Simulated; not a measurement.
Entries from a set of simulations; values are calculated unless marked as measured.

## A hypothetical structure for ZnMo

It takes space group P4/nmm (No. 129, tetragonal). Conventional cell: a = 2.648 Å, b = 2.648 Å, c = 8.619 Å, α = 90.00°, β = 90.00°, γ = 90.00°. Mo has 4 Mo at 2.65 Å and 4 Zn at 2.82 Å nearest. Nearest to Zn lie 8 Zn at 2.65 to 2.78 Å and 4 Mo at 2.82 Å. Farther neighbours are not listed.

| Quantity | Value |
| --- | --- |
| method | DFT, PBE, plane-wave PAW, files of the set soft_1, scalar-relativistic, no spin, cell and ions relaxed at zero pressure; PAW set soft_1 |
| program | unnamed code |
| settings | cutoff 420 eV, 10×10×3 k-mesh, Fermi-Dirac occupations, smearing width 0.05 eV, PAW set soft 1 |
| cost | 1 run, 9.7 s in all on 4 threads of AMD EPYC 7B13 (Zen 3), shared host (the runs of this entry) |
| notes | The runs have no spin, and magnetism wasn’t tested. |
| space group, relaxed | P4/nmm |
| conventional cell | a = 2.648, b = 2.648, c = 8.619 Å; α = 90.0°, β = 90.0°, γ = 90.0° |
| volume per atom | 15.10 Å³ (guess 15.60) |

ZnMo relaxes to P4/nmm with a = 2.648, b = 2.648 and c = 8.619 Å. The guessed volume was 3 % too large.

[Hosts, paths, dates, database ids (printed as entryN), source tags and the programs' standing remarks are cut or masked in the printed files.]
